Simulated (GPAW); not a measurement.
**2H-MoSSe monolayer: work function by functional and basis**

Aim: the work function of both faces of 2H-MoSSe monolayer, and its spread over functionals and bases. Where a layer proves gapped, the work function hangs on where the smearing puts the Fermi level, and the band edges take its place.

Calculated with GPAW 26.7.0; GPAW, PAW setups; layer in a repeated cell with vacuum, relaxation of atoms and in-plane cell, in the first sound run; inputs show where later runs differ.

### 1. The structure

The cell holds 3 atoms: 1 Se, 1 Mo and 1 S. Cell: a = 3.250 Å, b = 3.250 Å, c = 21.393 Å, α = 90.0°, β = 90.0°, γ = 120.0°. Vacuum lies along c.

### 2. Relaxation

The atoms are relaxed first, since the surface dipole, and with it the work function, follows the positions of the outer layers.

The input, run.py:

```python
import json
import numpy as np
from ase import Atoms
from ase.filters import FrechetCellFilter
from ase.optimize import BFGS
from gpaw import GPAW, PW

slab = Atoms(
    ['Se', 'Mo', 'S'],
    positions=[
        [-0.00000, 1.87639, 9.00000],
        [0.00000, 0.00000, 10.80843],
        [-0.00000, 1.87639, 12.39307]],
    cell=[[3.25, 0.0, 0.0], [-1.625, 2.81458, 0.0], [0.0, 0.0, 21.3931]],
    pbc=[True, True, True])

slab.calc = GPAW(mode=PW(600), xc='PBE', kpts={'size': (12, 12, 1), 'gamma': True},
                 occupations={'name': 'fermi-dirac', 'width': 0.05}, nbands='160%',
                 convergence={'density': 1e-05}, maxiter=200,
                 symmetry={'tolerance': 1e-3}, txt='slab.txt')
result = {}
# The in-plane cell is free; stress needs a cell that repeats along all three vectors
path = []
opt = BFGS(FrechetCellFilter(slab, mask=[1, 1, 0, 0, 0, 1]), maxstep=0.2)
opt.attach(lambda: path.append((slab.get_potential_energy(), slab.positions.tolist(), slab.get_forces().tolist())))
result['relaxed'] = bool(opt.run(fmax=0.02, steps=45))
result['path'] = path
result['cell'] = slab.cell.tolist()
print('in-plane lattice', slab.cell.cellpar().round(4)[[0, 1, 5]])
energy = slab.get_potential_energy()
fermi = slab.calc.get_fermi_level()
v = slab.calc.get_electrostatic_potential().mean((0, 1)) - fermi
n = slab.calc.get_pseudo_density().mean((0, 1))
L = slab.cell[2, 2]
z = np.arange(len(v)) * L / len(v)
low, high = slab.positions[:, 2].min(), slab.positions[:, 2].max()
below, above = np.interp([low - 6.8, high + 6.8], z, v)
slopes = [np.interp(x, z, np.gradient(v, z)) for x in (low - 6.8, high + 6.8)]
eps = np.array([[slab.calc.get_eigenvalues(k, s) for k in range(len(slab.calc.get_ibz_k_points()))]
                for s in range(slab.calc.get_number_of_spins())]) - fermi
top, bottom = eps[eps < 0].max(), eps[eps > 0].min()
dipole = slab.get_dipole_moment()[2]
print(f'energy {energy:.4f} eV, Fermi level {fermi:.4f} eV, dipole {dipole:.5f} e A')
print(f'potential 6.8 A off the faces, from the Fermi level: lower {below:.4f} eV, upper {above:.4f} eV')
print(f'slope of the potential there: lower {slopes[0]:.5f}, upper {slopes[1]:.5f} eV/A')
print(f'nearest levels on the mesh: {top:.4f} and {bottom:.4f} eV')
print('magnetic moment', round(slab.get_magnetic_moment(), 3))
result.update(energy=energy, fermi=fermi, dipole=dipole, below=below, above=above, slopes=slopes, edges=[top, bottom],
              z=z.tolist(), v=v.tolist(), n=n.tolist(), positions=slab.positions.tolist(),
              forces=slab.get_forces(apply_constraint=False).tolist(), moments=slab.get_magnetic_moments().tolist())
json.dump(result, open('result.json', 'w'))
```

Launch:

```
OMP_NUM_THREADS=1 OPENBLAS_NUM_THREADS=1 python run.py
```

Log:

```text
Step          Energy          fmax
BFGS:    0      -21.080483        1.417399
BFGS:    1      -21.124888        1.073108
BFGS:    2      -21.178900        0.272143
BFGS:    3      -21.181573        0.153515
BFGS:    4      -21.183053        0.115865
BFGS:    5      -21.184834        0.135967
BFGS:    6      -21.185564        0.108325
BFGS:    7      -21.185860        0.032620
BFGS:    8      -21.185883        0.004737
in-plane lattice [  3.2506   3.2506 120.    ]
energy -21.1859 eV, Fermi level -0.9646 eV, dipole -0.05083 e A
potential 6.8 A off the faces, from the Fermi level: lower 4.7504 eV, upper 4.9650 eV
slope of the potential there: lower -0.04707, upper -0.04705 eV/A
nearest levels on the mesh: -0.7972 and 0.7488 eV
magnetic moment 0.0
```

Elapsed: 5.4 min, on 1 thread of Arm Neoverse V2, shared host; peak memory 0.38 GiB.

Numbers from this step:

- dipole along the normal: -0.05083 e·Å
- levels nearest the Fermi level on the mesh: -0.7972, 0.7488 eV from the Fermi level

The electrostatic potential energy of an electron (without an applied field's), less the Fermi level, planar mean by z:

| z (Å) | electrostatic potential energy of an electron (without an applied field's), less the Fermi level, planar mean (eV) |
| --- | --- |
| 0 | 4.86 |
| 1 | 4.81 |
| 2 | 4.76 |
| 3 | 4.72 |
| 4 | 4.67 |
| 5 | 4.62 |
| 6 | 4.57 |
| 7 | 4.42 |
| 8 | 2.33 |
| 9 | -20.9 |
| 10 | -5.87 |
| 11 | -19.2 |
| 12 | -11.7 |
| 13 | -0.451 |
| 14 | 4.95 |
| 15 | 5.15 |
| 16 | 5.11 |
| 17 | 5.06 |
| 18 | 5.02 |
| 19 | 4.97 |
| 20 | 4.92 |
| 21 | 4.88 |

Pseudo valence density, planar mean against z:

z (Å), pseudo valence density, planar mean (e/Å³) and a bar:
```
      5.5       0.00 
      6.0       0.00 
      6.5       0.00 
      7.0       0.01 
      7.5       0.02 #
      8.0       0.11 ###
      8.5       0.33 ########
      9.0       0.25 ######
      9.5       0.46 ###########
     10.0       0.44 ###########
     10.5       1.06 #########################
     11.0       1.26 ##############################
     11.5       0.51 ############
     12.0       0.49 ############
     12.5       0.39 #########
     13.0       0.26 ######
     13.5       0.07 ##
     14.0       0.01 
     14.5       0.00 
     15.0       0.00 
     15.5       0.00
```

The relaxation lowered the energy of the cell by 0.105 eV (energies extrapolated to zero smearing; the optimiser's log prints free energies). The largest force left on a free atom is 0.0047 eV/Å.

### 3. Plane waves, PBE

The work function is the vacuum plateau of the electrostatic potential less the Fermi level; a dipole layer lets the two faces have plateaus of their own.

This step: GPAW, PAW setups; slab in vacuum (GPAW 26.7.0).

The cell differs from the one that the last finished run ended in (c 21.393 → 21.233 Å).

Edit run.py of step 2 so:

```diff
@@ -3,4 +3,2 @@
 from ase import Atoms
-from ase.filters import FrechetCellFilter
-from ase.optimize import BFGS
 from gpaw import GPAW, PW
@@ -10,21 +8,14 @@
     positions=[
-        [-0.00000, 1.87639, 9.00000],
-        [0.00000, 0.00000, 10.80843],
-        [-0.00000, 1.87639, 12.39307]],
-    cell=[[3.25, 0.0, 0.0], [-1.625, 2.81458, 0.0], [0.0, 0.0, 21.3931]],
-    pbc=[True, True, True])
+        [-0.00000, 1.87672, 9.00000],
+        [-0.00000, 0.00000, 10.70435],
+        [-0.00000, 1.87672, 12.23266]],
+    cell=[[3.25058, -0.0, 0.0], [-1.62529, 2.81508, 0.0], [0.0, 0.0, 21.2327]],
+    pbc=[True, True, False])
 
-slab.calc = GPAW(mode=PW(600), xc='PBE', kpts={'size': (12, 12, 1), 'gamma': True},
+slab.calc = GPAW(mode=PW(400), xc='PBE', kpts={'size': (12, 12, 1), 'gamma': True},
                  occupations={'name': 'fermi-dirac', 'width': 0.05}, nbands='160%',
                  convergence={'density': 1e-05}, maxiter=200,
+                 poissonsolver={'dipolelayer': 'xy'},
                  symmetry={'tolerance': 1e-3}, txt='slab.txt')
 result = {}
-# The in-plane cell is free; stress needs a cell that repeats along all three vectors
-path = []
-opt = BFGS(FrechetCellFilter(slab, mask=[1, 1, 0, 0, 0, 1]), maxstep=0.2)
-opt.attach(lambda: path.append((slab.get_potential_energy(), slab.positions.tolist(), slab.get_forces().tolist())))
-result['relaxed'] = bool(opt.run(fmax=0.02, steps=45))
-result['path'] = path
-result['cell'] = slab.cell.tolist()
-print('in-plane lattice', slab.cell.cellpar().round(4)[[0, 1, 5]])
 energy = slab.get_potential_energy()
```

Log:

```text
energy -21.1381 eV, Fermi level -0.9367 eV, dipole -0.03815 e A
potential 6.8 A off the faces, from the Fermi level: lower 4.4825 eV, upper 5.2390 eV
slope of the potential there: lower -0.00002, upper 0.00003 eV/A
nearest levels on the mesh: -0.7952 and 0.7475 eV
magnetic moment 0.0
```

It took 21 s on 1 thread; peak memory 0.2 GiB.

Numbers from this step:

```
dipole along the normal                    : -0.03815 e·Å
levels nearest the Fermi level on the mesh : -0.7952, 0.7475 eV from the Fermi level
upper work function                        : 5.239 eV
lower work function                        : 4.483 eV
upper ionisation energy                    : 6.034 eV
```

Electrostatic potential energy of an electron (without an applied field's), less the Fermi level, planar mean against z:

z (Å), electrostatic potential energy of an electron (without an applied field's), less the Fermi level, planar mean (eV) and a bar from the least value:
```
      0.0        4.9 ##############################
      0.5        4.5 #############################
      1.0        4.5 #############################
      1.5        4.5 #############################
      2.0        4.5 #############################
      2.5        4.5 #############################
      3.0        4.5 #############################
      3.5        4.5 #############################
      4.0        4.5 #############################
      4.5        4.5 #############################
      5.0        4.5 #############################
      5.5        4.5 #############################
      6.0        4.5 #############################
      6.5        4.5 #############################
      7.0        4.3 #############################
      7.5        3.9 ############################
      8.0        1.7 ##########################
      8.5       -7.2 ################
      9.0      -21.8 
      9.5       -9.1 ##############
     10.0       -6.9 ################
     10.5      -19.3 ###
     11.0      -16.9 #####
     11.5       -6.6 #################
     12.0      -14.3 ########
     12.5      -11.9 ###########
     13.0        0.9 #########################
     13.5        4.3 #############################
     14.0        5.0 ##############################
     14.5        5.2 ##############################
     15.0        5.2 ##############################
     15.5        5.2 ##############################
     16.0        5.2 ##############################
     16.5        5.2 ##############################
     17.0        5.2 ##############################
     17.5        5.2 ##############################
     18.0        5.2 ##############################
     18.5        5.2 ##############################
     19.0        5.2 ##############################
     19.5        5.2 ##############################
     20.0        5.2 ##############################
     20.5        5.2 ##############################
     21.0        5.1 ##############################
```

Table of pseudo valence density, planar mean by z:

| z (Å) | pseudo valence density, planar mean (e/Å³) |
| --- | --- |
| 5 | 1.8e-5 |
| 6 | 3.7e-4 |
| 7 | 0.00720 |
| 8 | 0.135 |
| 9 | 0.259 |
| 10 | 0.471 |
| 11 | 1.06 |
| 12 | 0.463 |
| 13 | 0.210 |
| 14 | 0.0108 |
| 15 | 4.7e-4 |
| 16 | 2.4e-5 |

The layer is gapped, so the Fermi level lies somewhere inside the gap, set by smearing and numerics, and these work functions are no property of the material; the band edges below the vacuum level are. The potential is flat to 3.2e-5 eV/Å where it is read, so the vacuum is wide enough.

### 4. Self-consistent run: xc = "RPBE"

The same geometry under RPBE, to see how far the functional moves the levels against the vacuum.

Edit run.py of step 3 so:

```diff
@@ -14,3 +14,3 @@
 
-slab.calc = GPAW(mode=PW(400), xc='PBE', kpts={'size': (12, 12, 1), 'gamma': True},
+slab.calc = GPAW(mode=PW(400), xc='RPBE', kpts={'size': (12, 12, 1), 'gamma': True},
                  occupations={'name': 'fermi-dirac', 'width': 0.05}, nbands='160%',
```

Log:

```text
energy -19.9118 eV, Fermi level -0.8442 eV, dipole -0.03891 e A
potential 6.8 A off the faces, from the Fermi level: lower 4.3793 eV, upper 5.1508 eV
slope of the potential there: lower -0.00002, upper 0.00003 eV/A
nearest levels on the mesh: -0.7977 and 0.7478 eV
magnetic moment 0.0
```

The job ended after 21 s (1 thread; peak memory 0.19 GiB).

Numbers from this step:

```
dipole along the normal                    : -0.03891 e·Å
levels nearest the Fermi level on the mesh : -0.7977, 0.7478 eV from the Fermi level
upper work function                        : 5.151 eV
lower work function                        : 4.379 eV
upper ionisation energy                    : 5.948 eV
```

Electrostatic potential energy of an electron (without an applied field's), less the Fermi level, planar mean against z:

| z (Å) | electrostatic potential energy of an electron (without an applied field's), less the Fermi level, planar mean (eV) |
| --- | --- |
| 0 | 4.77 |
| 1 | 4.38 |
| 2 | 4.38 |
| 3 | 4.38 |
| 4 | 4.38 |
| 5 | 4.38 |
| 6 | 4.37 |
| 7 | 4.23 |
| 8 | 1.57 |
| 9 | -21.9 |
| 10 | -7.00 |
| 11 | -17.0 |
| 12 | -14.4 |
| 13 | 0.821 |
| 14 | 4.95 |
| 15 | 5.14 |
| 16 | 5.15 |
| 17 | 5.15 |
| 18 | 5.15 |
| 19 | 5.15 |
| 20 | 5.15 |
| 21 | 5.01 |

The pseudo valence density, planar mean by z:

| z (Å) | pseudo valence density, planar mean (e/Å³) |
| --- | --- |
| 5.5 | 9.3e-5 |
| 6.0 | 3.9e-4 |
| 6.5 | 0.00157 |
| 7.0 | 0.00713 |
| 7.5 | 0.0326 |
| 8.0 | 0.135 |
| 8.5 | 0.361 |
| 9.0 | 0.259 |
| 9.5 | 0.465 |
| 10.0 | 0.471 |
| 10.5 | 1.24 |
| 11.0 | 1.06 |
| 11.5 | 0.491 |
| 12.0 | 0.463 |
| 12.5 | 0.392 |
| 13.0 | 0.211 |
| 13.5 | 0.0521 |
| 14.0 | 0.0107 |
| 14.5 | 0.00217 |
| 15.0 | 4.9e-4 |
| 15.5 | 1.1e-4 |

Force by atom:

| atom | x (eV/Å) | y (eV/Å) | z (eV/Å) | size |
| --- | --- | --- | --- | --- |
| Se1 | 0.000 | 0.000 | -0.194 | 0.194 |
| Mo2 | 0.000 | 0.000 | -0.020 | 0.020 |
| S3 | 0.000 | 0.000 | 0.215 | 0.215 |

The highest filled level lies 0.798 eV under the Fermi level, so the ionisation energy from the upper face is 5.151 + 0.798 = 5.948 eV, against 6.034 eV in the base run.

### 5. Self-consistent run: xc = "LDA"

The same geometry under LDA, to see how far the functional moves the levels against the vacuum.

Edit run.py of step 4 so:

```diff
@@ -14,3 +14,3 @@
 
-slab.calc = GPAW(mode=PW(400), xc='RPBE', kpts={'size': (12, 12, 1), 'gamma': True},
+slab.calc = GPAW(mode=PW(400), xc='LDA', kpts={'size': (12, 12, 1), 'gamma': True},
                  occupations={'name': 'fermi-dirac', 'width': 0.05}, nbands='160%',
```

Log:

```text
energy -23.6934 eV, Fermi level -1.1909 eV, dipole -0.03622 e A
potential 6.8 A off the faces, from the Fermi level: lower 4.7540 eV, upper 5.4724 eV
slope of the potential there: lower -0.00002, upper 0.00003 eV/A
nearest levels on the mesh: -0.7906 and 0.7459 eV
magnetic moment 0.0
```

Elapsed: 20 s, on 1 thread; peak memory 0.19 GiB.

This step gave:

```
dipole along the normal                    : -0.03622 e·Å
levels nearest the Fermi level on the mesh : -0.7906, 0.7459 eV from the Fermi level
upper work function                        : 5.472 eV
lower work function                        : 4.754 eV
upper ionisation energy                    : 6.263 eV
```

Electrostatic potential energy of an electron (without an applied field's), less the Fermi level, planar mean against z:

| z (Å) | electrostatic potential energy of an electron (without an applied field's), less the Fermi level, planar mean (eV) |
| --- | --- |
| 0 | 5.11 |
| 1 | 4.75 |
| 2 | 4.75 |
| 3 | 4.75 |
| 4 | 4.75 |
| 5 | 4.75 |
| 6 | 4.75 |
| 7 | 4.62 |
| 8 | 1.94 |
| 9 | -21.5 |
| 10 | -6.64 |
| 11 | -16.7 |
| 12 | -14.0 |
| 13 | 1.09 |
| 14 | 5.28 |
| 15 | 5.46 |
| 16 | 5.47 |
| 17 | 5.47 |
| 18 | 5.47 |
| 19 | 5.47 |
| 20 | 5.47 |
| 21 | 5.34 |

The highest filled level lies 0.791 eV under the Fermi level, so the ionisation energy from the upper face is 5.472 + 0.791 = 6.263 eV, against 6.034 eV in the base run.

### 6. Self-consistent run: xc = "revPBE"

The same geometry under revPBE, to see how far the functional moves the levels against the vacuum.

Edit run.py of step 5 so:

```diff
@@ -14,3 +14,3 @@
 
-slab.calc = GPAW(mode=PW(400), xc='LDA', kpts={'size': (12, 12, 1), 'gamma': True},
+slab.calc = GPAW(mode=PW(400), xc='revPBE', kpts={'size': (12, 12, 1), 'gamma': True},
                  occupations={'name': 'fermi-dirac', 'width': 0.05}, nbands='160%',
```

Log:

```text
energy -20.1090 eV, Fermi level -0.8479 eV, dipole -0.03862 e A
potential 6.8 A off the faces, from the Fermi level: lower 4.3788 eV, upper 5.1444 eV
slope of the potential there: lower -0.00002, upper 0.00003 eV/A
nearest levels on the mesh: -0.7943 and 0.7466 eV
magnetic moment 0.0
```

It took 20 s on 1 thread; peak memory 0.19 GiB.

Numbers from this step:

```yaml
dipole_along_the_normal: -0.03862 e·Å
levels_nearest_the_fermi_level_on_the_mesh: -0.7943, 0.7466 eV from the Fermi level
upper_work_function: 5.144 eV
lower_work_function: 4.379 eV
upper_ionisation_energy: 5.939 eV
```

The highest filled level lies 0.794 eV under the Fermi level, so the ionisation energy from the upper face is 5.144 + 0.794 = 5.939 eV, against 6.034 eV in the base run.

### 7. OptPBE vdW: xc = "optPBE-vdW"

The same geometry under optPBE-vdW, to see how far the functional moves the levels against the vacuum (the van der Waals functionals take revPBE setups).

Edit run.py of step 6 so:

```diff
@@ -14,3 +14,3 @@
 
-slab.calc = GPAW(mode=PW(400), xc='revPBE', kpts={'size': (12, 12, 1), 'gamma': True},
+slab.calc = GPAW(mode=PW(400), xc='optPBE-vdW', kpts={'size': (12, 12, 1), 'gamma': True},
                  occupations={'name': 'fermi-dirac', 'width': 0.05}, nbands='160%',
```

Log:

```text
energy -51.7562 eV, Fermi level -1.1309 eV, dipole -0.03879 e A
potential 6.8 A off the faces, from the Fermi level: lower 4.7245 eV, upper 5.4936 eV
slope of the potential there: lower -0.00002, upper 0.00003 eV/A
nearest levels on the mesh: -0.7932 and 0.7431 eV
magnetic moment 0.0
```

It took 27 s on 1 thread; peak memory 0.31 GiB.

Numbers from this step:

| Item | Value |
| --- | --- |
| dipole along the normal | -0.03879 e·Å |
| levels nearest the Fermi level on the mesh | -0.7932, 0.7431 eV from the Fermi level |
| upper work function | 5.494 eV |
| lower work function | 4.724 eV |
| upper ionisation energy | 6.287 eV |

Table of electrostatic potential energy of an electron (without an applied field's), less the Fermi level, planar mean by z:

| z (Å) | electrostatic potential energy of an electron (without an applied field's), less the Fermi level, planar mean (eV) |
| --- | --- |
| 0.0 | 5.11 |
| 0.5 | 4.72 |
| 1.0 | 4.72 |
| 1.5 | 4.72 |
| 2.0 | 4.72 |
| 2.5 | 4.72 |
| 3.0 | 4.72 |
| 3.5 | 4.72 |
| 4.0 | 4.72 |
| 4.5 | 4.72 |
| 5.0 | 4.72 |
| 5.5 | 4.72 |
| 6.0 | 4.71 |
| 6.5 | 4.68 |
| 7.0 | 4.56 |
| 7.5 | 4.03 |
| 8.0 | 1.79 |
| 8.5 | -7.17 |
| 9.0 | -21.7 |
| 9.5 | -9.04 |
| 10.0 | -6.92 |
| 10.5 | -19.3 |
| 11.0 | -16.9 |
| 11.5 | -6.53 |
| 12.0 | -14.2 |
| 12.5 | -11.8 |
| 13.0 | 1.02 |
| 13.5 | 4.50 |
| 14.0 | 5.27 |
| 14.5 | 5.44 |
| 15.0 | 5.48 |
| 15.5 | 5.49 |
| 16.0 | 5.49 |
| 16.5 | 5.49 |
| 17.0 | 5.49 |
| 17.5 | 5.49 |
| 18.0 | 5.49 |
| 18.5 | 5.49 |
| 19.0 | 5.49 |
| 19.5 | 5.49 |
| 20.0 | 5.49 |
| 20.5 | 5.49 |
| 21.0 | 5.36 |

The highest filled level lies 0.793 eV under the Fermi level, so the ionisation energy from the upper face is 5.494 + 0.793 = 6.287 eV, against 6.034 eV in the base run.

### 8. Self-consistent run: xc = "vdW-DF2"

The same geometry under vdW-DF2, to see how far the functional moves the levels against the vacuum (the van der Waals functionals take revPBE setups).

Edit run.py of step 7 so:

```diff
@@ -14,3 +14,3 @@
 
-slab.calc = GPAW(mode=PW(400), xc='optPBE-vdW', kpts={'size': (12, 12, 1), 'gamma': True},
+slab.calc = GPAW(mode=PW(400), xc='vdW-DF2', kpts={'size': (12, 12, 1), 'gamma': True},
                  occupations={'name': 'fermi-dirac', 'width': 0.05}, nbands='160%',
```

Log:

```text
energy -195.9928 eV, Fermi level -1.2111 eV, dipole -0.03965 e A
potential 6.8 A off the faces, from the Fermi level: lower 4.8597 eV, upper 5.6459 eV
slope of the potential there: lower -0.00004, upper 0.00004 eV/A
nearest levels on the mesh: -0.7936 and 0.7433 eV
magnetic moment 0.0
```

Run time: 28 s. Hardware: 1 thread; peak memory 0.31 GiB.

This step gave:

```yaml
dipole_along_the_normal: -0.03965 e·Å
levels_nearest_the_fermi_level_on_the_mesh: -0.7936, 0.7433 eV from the Fermi level
upper_work_function: 5.646 eV
lower_work_function: 4.860 eV
upper_ionisation_energy: 6.440 eV
```

The highest filled level lies 0.794 eV under the Fermi level, so the ionisation energy from the upper face is 5.646 + 0.794 = 6.440 eV, against 6.034 eV in the base run.

(Continued in part 2 of 2.)

[Logs are printed without paths, hosts, clocks, repeated set-up lines and the standing remarks that a program may print on its own settings, such as how far it seeks lower states.]

[Hosts, paths, dates, database ids (printed as entryN), source tags and the programs' standing remarks are cut or masked in the printed files.]
